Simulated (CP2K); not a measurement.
# Inner-shell spectrum of methyl thiocyanate

Where do the core excitations of methyl thiocyanate lie (S L₂,₃ and C K edges), and which settings decide that?

Calculated with CP2K 2026.2; linear-response TDDFT with core-valence separation, all-electron GAPW.

## 1. The structure

Bond lengths: C1–S2 1.805 Å, S2–C3 1.689 Å, C3–N4 1.159 Å, C1–H5 1.094 Å, C1–H6 1.093 Å, C1–H7 1.094 Å. Angles: C1–S2–C3 97.8°, S2–C1–H5 110.7°, S2–C1–H6 109.3°, S2–C1–H7 110.7°, H5–C1–H6 108.4°, H5–C1–H7 109.3°, H6–C1–H7 108.4°, S2–C3–N4 179.0°.

## 2. Geometry

The start structure is a rough guess, built from the bonding pattern.

run.inp

```
&GLOBAL
  PROJECT mol
  RUN_TYPE GEO_OPT
  PRINT_LEVEL LOW
  PREFERRED_DIAG_LIBRARY SCALAPACK
&END GLOBAL
&MOTION
  &GEO_OPT
    OPTIMIZER BFGS
    MAX_ITER 60
    MAX_FORCE 6.0E-4
    MAX_DR 6.0E-3
    RMS_DR 3.0E-3
  &END GEO_OPT
&END MOTION
&FORCE_EVAL
  &DFT
    BASIS_SET_FILE_NAME BASIS_MOLOPT_UZH
    POTENTIAL_FILE_NAME POTENTIAL_UZH
    CHARGE 0
    &MGRID
      CUTOFF 320
      REL_CUTOFF 40
    &END MGRID
    &SCF
      EPS_SCF 1.0E-6
      MAX_SCF 60
    &END SCF
    &XC
      &XC_FUNCTIONAL PBE
      &END XC_FUNCTIONAL
    &END XC
  &END DFT
  &SUBSYS
    &CELL
      ABC 12 12 12
      PERIODIC XYZ
    &END CELL
    &TOPOLOGY
      &CENTER_COORDINATES
      &END CENTER_COORDINATES
    &END TOPOLOGY
    &COORD
      C    -0.945300   -0.013400   -0.009100
      S     0.401900   -1.205500    0.144000
      C     1.687800   -0.115600    0.032300
      N     2.556300    0.648200   -0.046300
      H    -0.889700    0.511200   -0.967300
      H    -1.901400   -0.541300    0.041300
      H    -0.909600    0.716300    0.805000
    &END COORD
    &KIND C
      BASIS_SET TZV2P-MOLOPT-PBE-GTH-q4
      POTENTIAL GTH-PBE-q4
    &END KIND
    &KIND S
      BASIS_SET TZV2P-MOLOPT-PBE-GTH-q6
      POTENTIAL GTH-PBE-q6
    &END KIND
    &KIND N
      BASIS_SET TZV2P-MOLOPT-PBE-GTH-q5
      POTENTIAL GTH-PBE-q5
    &END KIND
    &KIND H
      BASIS_SET TZV2P-MOLOPT-PBE-GTH-q1
      POTENTIAL GTH-PBE-q1
    &END KIND
  &END SUBSYS
&END FORCE_EVAL
```

Launch:

```sh
$ OMP_NUM_THREADS=2 cp2k.psmp -i run.inp -o run.out
```

Numbers of over 12 decimals in the logs are rounded to 6 here.

Output:

```text
 [... set-up and first SCF ...]
    17 DIIS/Diag.  0.42E-06    0.8     0.00000047       -33.2770501679 -1.20E-12
  *** SCF run converged in    17 steps ***
  Electronic density on regular grids:        -22.0000000000       -0.0000000000
  Core density on regular grids:               21.9999999983       -0.0000000017
  Total charge density on r-space grids:       -0.0000000018
  Total charge density g-space grids:          -0.0000000018
  Overlap energy of the core charge distribution:               7.38172e-06
[...]
Total charge density on r-space grids:       -0.0000000017
  Total charge density g-space grids:          -0.0000000017
  Overlap energy of the core charge distribution:               5.57828e-06
  Self energy of the core charge distribution:                -79.902789
  Core Hamiltonian energy:                                     22.256978
  Hartree energy:                                              33.579156
  Exchange-correlation energy:                                 -9.211642
  Total energy:                                               -33.278292
 ENERGY| Total FORCE_EVAL ( QS ) energy [hartree]            -33.278292
```

Elapsed: 2.8 min, on 2 threads of Arm Neoverse V1, shared host; peak memory 0.96 GiB; 5.2 min of CPU time.

The optimisation converged. Bond lengths (Å): C1–S2 1.826, S2–C3 1.685, C3–N4 1.173, C–H 1.094 to 1.097.

## 3. S L₂,₃ edge, PBEh(45%), aug-cc-pVDZ

One atom of each bonding pattern is excited: S2 (bonded to 2 C).

run.inp

```
&GLOBAL
  PROJECT mol
  RUN_TYPE ENERGY
  PRINT_LEVEL LOW
  PREFERRED_DIAG_LIBRARY SCALAPACK
&END GLOBAL
&FORCE_EVAL
  &DFT
    BASIS_SET_FILE_NAME EMSL_BASIS_SETS
    POTENTIAL_FILE_NAME POTENTIAL
    AUTO_BASIS RI_XAS MEDIUM
    CHARGE 0
    &MGRID
      CUTOFF 300
      REL_CUTOFF 50
      NGRIDS 5
    &END MGRID
    &QS
      METHOD GAPW
    &END QS
    &POISSON
      PERIODIC NONE
      PSOLVER WAVELET
    &END POISSON
    &SCF
      SCF_GUESS ATOMIC
      EPS_SCF 1.0E-07
      MAX_SCF 60
    &END SCF
    &RELATIVISTIC
      METHOD ZORA
      ZORA_TYPE MP
      TRANSFORMATION ATOM
    &END RELATIVISTIC
    &XC
      &XC_FUNCTIONAL
        &HYB_GGA_XC_PBEH
          _BETA 0.45
        &END HYB_GGA_XC_PBEH
      &END XC_FUNCTIONAL
      &HF
        FRACTION 0.45
        &MEMORY
          MAX_MEMORY 3600
        &END MEMORY
      &END HF
    &END XC
    &XAS_TDP
      &DONOR_STATES
        DEFINE_EXCITED BY_INDEX
        ATOM_LIST 2
        STATE_TYPES 2p
        N_SEARCH 8
        LOCALIZE
      &END DONOR_STATES
      TAMM_DANCOFF T
      N_EXCITED 16
      EXCITATIONS RCS_SINGLET
      EXCITATIONS RCS_TRIPLET
      SOC
      GRID S 150 200
      &KERNEL
        RI_REGION 3
        &XC_FUNCTIONAL
          &HYB_GGA_XC_PBEH
            _BETA 0.45
          &END HYB_GGA_XC_PBEH
        &END XC_FUNCTIONAL
        &EXACT_EXCHANGE
          FRACTION 0.45
        &END EXACT_EXCHANGE
      &END KERNEL
    &END XAS_TDP
    &LOCALIZE
    &END LOCALIZE
  &END DFT
  &SUBSYS
    &CELL
      ABC 13 13 13
      PERIODIC NONE
    &END CELL
    &TOPOLOGY
      &CENTER_COORDINATES
      &END CENTER_COORDINATES
    &END TOPOLOGY
    &COORD
      C    -0.979666    0.006437   -0.021050
      S     0.415644   -1.158370    0.153278
      C     1.711724   -0.086666    0.046896
      N     2.650059    0.613880   -0.023264
      H    -0.939187    0.510501   -0.991720
      H    -1.880688   -0.616506    0.036305
      H    -0.977887    0.730725    0.799555
    &END COORD
    &KIND C
      BASIS_SET aug-cc-pVDZ
      POTENTIAL ALL
    &END KIND
    &KIND S
      BASIS_SET aug-cc-pVDZ
      POTENTIAL ALL
    &END KIND
    &KIND N
      BASIS_SET aug-cc-pVDZ
      POTENTIAL ALL
    &END KIND
    &KIND H
      BASIS_SET aug-cc-pVDZ
      POTENTIAL ALL
    &END KIND
  &END SUBSYS
&END FORCE_EVAL
```

Output:

```text
[banner, memory and clock lines left out]
 [... set-up lines ...]
 [... banner ...]
 TOTAL NUMBERS AND MAXIMUM NUMBERS
  Total number of            - Atomic kinds:                                   4
                             - Atoms:                                          7
                             - Shell sets:                                    47
                             - Shells:                                        53
                             - Primitive Cartesian functions:                 96
                             - Cartesian basis functions:                    131
                             - Spherical basis functions:                    123
  Maximum angular momentum of the orbital basis functions:                     2
 SCF PARAMETERS         Density guess:                                    ATOMIC
                        max_scf:                                              60
                        max_scf_history:                                       0
                        max_diis:                                              4
                        eps_scf:                                        1.00E-07
                        eps_scf_history:                                0.00E+00
                        eps_diis:                                       1.00E-01
                        eps_eigval:                                     1.00E-05
                        level_shift [a.u.]:                             0.000000
                        Mixing method:                           DIRECT_P_MIXING
                        No outer SCF
 Extrapolation method: initial_guess
 Number of electrons:                                                         38
 Number of occupied orbitals:                                                 19
 Number of molecular orbitals:                                                19
 Number of orbital functions:                                                123
 Number of independent orbital functions:                                    123
 SCF WAVEFUNCTION OPTIMIZATION
  Step     Update method      Time    Convergence         Total energy    Change
     1 P_Mix/Diag. 0.40E+00    8.3     0.59830839      -533.0145932963 -5.33E+02
     2 P_Mix/Diag. 0.40E+00    1.9     0.39406376      -532.6103079138  4.04E-01
     3 P_Mix/Diag. 0.40E+00    1.9     0.25307716      -532.4425125188  1.68E-01
     4 P_Mix/Diag. 0.40E+00    1.9     0.16863448      -532.3693059998  7.32E-02
     5 P_Mix/Diag. 0.40E+00    1.9     0.10850886      -532.3355229863  3.38E-02
     6 P_Mix/Diag. 0.40E+00    1.9     0.06912254      -532.3190313630  1.65E-02
     7 DIIS/Diag.  0.38E-02    1.8     0.04590823      -532.3105533533  8.48E-03
     8 DIIS/Diag.  0.77E-03    1.8     0.00144804      -532.3000097799  1.05E-02
     9 DIIS/Diag.  0.39E-03    1.9     0.00025370      -532.3000107542 -9.74E-07
    10 DIIS/Diag.  0.74E-03    1.9     0.00050247      -532.3000108283 -7.41E-08
    11 DIIS/Diag.  0.10E-03    1.8     0.00003114      -532.3000110163 -1.88E-07
    12 DIIS/Diag.  0.21E-04    1.8     0.00001029      -532.3000110244 -8.03E-09
    13 DIIS/Diag.  0.66E-05    1.8     0.00000244      -532.3000110247 -3.07E-10
    14 DIIS/Diag.  0.45E-05    1.8     0.00000304      -532.3000110247 -6.18E-11
    15 DIIS/Diag.  0.29E-05    1.8     0.00000116      -532.3000110248 -9.32E-12
    16 DIIS/Diag.  0.28E-05    1.8     0.00000093      -532.3000110248 -1.93E-12
    17 DIIS/Diag.  0.60E-06    1.8     0.00000031      -532.3000110248 -1.93E-12
    18 DIIS/Diag.  0.15E-06    1.9     0.00000008      -532.3000110248  5.68E-13
  *** SCF run converged in    18 steps ***
  Electronic density on regular grids:        -25.4770972895       12.5229027105
  Core density on regular grids:               38.0000000000       -0.0000000000
  Hard and soft densities (Lebedev):         -122.0399577641     -109.5170550674
  Total Rho_soft + Rho1_hard - Rho1_soft      -37.9999999862
  Total charge density (r-space):               0.0000000138
  Total Rho_soft + Rho0_soft (g-space):         0.0000001503
  Overlap energy of the core charge distribution:               2.13303e-05
  Self energy of the core charge distribution:               -282.199984
  Core Hamiltonian energy:                                   -250.868104
  Hartree energy:                                              87.776883
  Exchange-correlation energy:                                 -7.248093
  Hartree-Fock Exchange energy:                               -19.336332
  GAPW| Exc from hard and soft atomic rho1:                   -17.624717
  GAPW| local Eh = 1 center integrals:                        -42.799686
  Total energy:                                              -532.300011
  !===========================================================================!
  !                              XAS TDP                                      !
  !    Starting TDDFPT driven X-rays absorption spectroscopy calculations     !
  !===========================================================================!
  # Create and initialize the XAS_TDP environment
 LOCALIZE| The spread relative to a set of orbitals is computed
 LOCALIZE| Orbitals to be localized: Those with index between          1 and        8
 LOCALIZE| Spread defined by the Berry phase operator
 LOCALIZE| Optimal unitary transformation generated by Jacobi algorithm
  XAS_TDP| Reference calculation: Restricted Closed-Shell Kohn-Sham
  XAS_TDP| Tamm-Dancoff Approximation (TDA): On
  XAS_TDP| Transition Dipole Representation: VELOCITY
  XAS_TDP| EPS_PGF_XAS: 1.0E-05 (= EPS_PGF_ORB)
  XAS_TDP| EPS_FILTER: 1.0E-10
  XAS_TDP| Radial Grid(s) Info: Kind,  na,  nr
                                   S, 150, 200
  XAS_TDP| RI Region's Radius:  3.00 Ang
  XAS_TDP| XC Kernel Functional(s) used for the kernel:
 [... set-up lines ...]
  XAS_TDP| Exact Exchange Kernel: Yes
  EXACT_EXCHANGE| Scale: 0.450
  EXACT_EXCHANGE| Potential : Coulomb
  EXACT_EXCHANGE| EPS_SCREENING: 1.0E-08
  XAS_TDP| Overlap matrix occupation:  1.00
  # Localizing core orbitals for better identification
    Spread Functional     sum_in -w_i ln(|z_in|^2)    sum_in w_i(1-|z_in|^2)
                          sum_in w_i(1-|z_in|^2)/n
    Initial Spread (Berry) :                 1.2835340024        1.2800059474
                                             0.1600007434
    Localization by iterative Jacobi rotation
    Localization  for spin   1 converged in   1844 iterations
    Spread Functional     sum_in -w_i ln(|z_in|^2)    sum_in w_i(1-|z_in|^2)
                          sum_in w_i(1-|z_in|^2)/n
    Total Spread (Berry) :                   1.0748634780        1.0728664847
                                             0.1341083106
  # Diagonalize localized MOs wrt the KS matrix in the subspace of each excited
    atom for better donor state identification.
  # Assign the relevant subset of the    8  lowest energy MOs to excited atoms
                    Associated    Associated        Distance to   MO spread (Ang^2)
  Spin  MO index    atom index     atom kind    MO center (Ang)   -w_i ln(|z_ij|^2)
     1         1             2             S          2.572E-06           3.553E-03
     1         5             2             S          2.791E-03           7.627E-02
     1         6             2             S          1.014E-03           6.828E-02
     1         7             2             S          2.322E-03           6.817E-02
     1         8             2             S          5.304E-05           6.805E-02
  # Integrating the xc kernel on the atomic grids ...
      Excited atom, natoms in RI_REGION:
                 2                    7
  # Computing the RI 3-center Coulomb integrals ...
  # Computing the RI 3-center Exchange integrals for batch    1(/   1) of 1 atoms of kind: S
  # Start of calculations for donor state of type 2p for atom   2 of kind S
    The following localized MO(s) have been associated with the donor state(s)
    based on the overlap with the components of a minimal STO basis:
                                             Spin   MO index     overlap(sum)
                                                1          6          1.34051
                                                1          7          1.23872
                                                1          8          1.13113
    The next best overlap for spin 1 is 0.00447 for MO with index    5
    Mulliken population analysis retricted to the associated MO(s) yields:
                                                  Spin  MO index     charge
                                                     1         6      1.000
                                                     1         7      1.000
                                                     1         8      1.000
    Calculations done:
    First singlet XAS excitation energy (eV):                164.422433
    First triplet XAS excitation energy (eV):                164.281485
    First SOC XAS excitation energy (eV):                    163.906158
  !===========================================================================!
  !     End of TDDFPT driven X-rays absorption spectroscopy calculations      !
  !===========================================================================!
 ENERGY| Total FORCE_EVAL ( QS ) energy [hartree]           -532.300011
```

It took 47 s on 2 threads; peak memory 1.4 GiB; 79 s of CPU time.

123 basis functions. The leading line of an atom is its first one with 35 % of the strongest within 2.5 eV of its lowest line over the strength cut. The first lines with a strength over 0.0003, states within 0.01 eV together:

```tsv
atom	energy (eV)	states	strength, one atom
S2 (bonded to 2 C)	164.07	1	0.0017
	164.32	1	0.0018
	165.04	1	0.0004
	165.06	1	0.0005
	165.15	1	0.0022
	165.16	1	0.0012
	165.28	1	0.0062
```

Broadened with Gaussians of full width 0.5 eV, alike atoms added (oscillator strength per eV; rows of zeros left out):

```tsv
E (eV)	sum
163.75	0.001
164.00	0.004
164.25	0.006
164.50	0.003
164.75	0.003
165.00	0.015
165.25	0.029
165.50	0.016
165.75	0.003
166.00	0.004
166.25	0.016
166.50	0.020
166.75	0.011
167.00	0.008
167.25	0.006
167.50	0.003
167.75	0.004
168.00	0.007
168.25	0.008
168.50	0.005
168.75	0.003
169.00	0.002
169.25	0.002
169.50	0.003
169.75	0.003
170.00	0.003
170.25	0.003
170.50	0.007
170.75	0.007
171.00	0.003
171.25	0.001
171.50	0.002
171.75	0.003
```

## 4. GW2X correction, S L₂,₃ edge

Changed: GW2X switched on. The orbitals of the earlier run with this functional and basis are copied in, so most of the SCF is skipped.

Edit run.inp of step 3 so:

```diff
@@ -25,3 +25,3 @@
     &SCF
-      SCF_GUESS ATOMIC
+      SCF_GUESS RESTART
       EPS_SCF 1.0E-07
@@ -72,2 +72,4 @@
       &END KERNEL
+      &GW2X
+      &END GW2X
     &END XAS_TDP
```

Output:

```text
 [... SCF ...]
 Total energy:                                              -532.300011
 [...]
  # Start of calculations for donor state of type 2p for atom   2 of kind S
    The following localized MO(s) have been associated with the donor state(s)
    based on the overlap with the components of a minimal STO basis:
                                             Spin   MO index     overlap(sum)
                                                1          6          1.34051
                                                1          7          1.23872
                                                1          8          1.13113
    The next best overlap for spin 1 is 0.00447 for MO with index    5
    Mulliken population analysis retricted to the associated MO(s) yields:
                                                  Spin  MO index     charge
                                                     1         6      1.000
                                                     1         7      1.000
                                                     1         8      1.000
    - GW2X correction for donor MO with spin  1 and MO index    6:
                             iteration                convergence (eV)
                                     1                        8.930976
                                     2                        0.826440
                                     3                        0.003536
      Final GW2X shift for this donor MO (eV):   3.438918
    - GW2X correction for donor MO with spin  1 and MO index    7:
                             iteration                convergence (eV)
                                     1                        8.958290
[...]
Final GW2X shift for this donor MO (eV):   3.472180
    - GW2X correction for donor MO with spin  1 and MO index    8:
                             iteration                convergence (eV)
[...]
2                        0.849733
                                     3                        0.003752
      Final GW2X shift for this donor MO (eV):   3.508881
    Calculations done:
    First singlet XAS excitation energy (eV):                167.931315
    First triplet XAS excitation energy (eV):                167.725211
    First SOC XAS excitation energy (eV):                    167.375184
    Ionization potentials for XPS (GW2X + SOC):              173.576615
                                                             172.519438
                                                             172.405634
  !===========================================================================!
  !     End of TDDFPT driven X-rays absorption spectroscopy calculations      !
  !===========================================================================!
 ENERGY| Total FORCE_EVAL ( QS ) energy [hartree]           -531.060496
```

Run time: 16 s. Hardware: 2 threads; peak memory 1.3 GiB.

The closing ENERGY line (-531.060 Ha) differs from the SCF total energy (-532.300 Ha); it is printed after the GW2X step and isn't used here.

The lowest line over the strength cut lies at 167.55 eV, against 164.07 eV (PBEh(45%), aug-cc-pVDZ).

Core ionisation energies at this level: S2 172.41/172.52/173.58 eV; the 2p½ level lies 1.11 eV above the 2p3/2 pair.

(Part 1 of 2 ends here.)

[Banner, clock and machine lines of the logs are left out without a mark of their own.]

[Logs are printed without paths, hosts, clocks, repeated set-up lines and the standing remarks that a program may print on its own settings, such as how far it seeks lower states.]

[Hosts, paths, dates, database ids (printed as entryN), source tags and the programs' standing remarks are cut or masked in the printed files.]
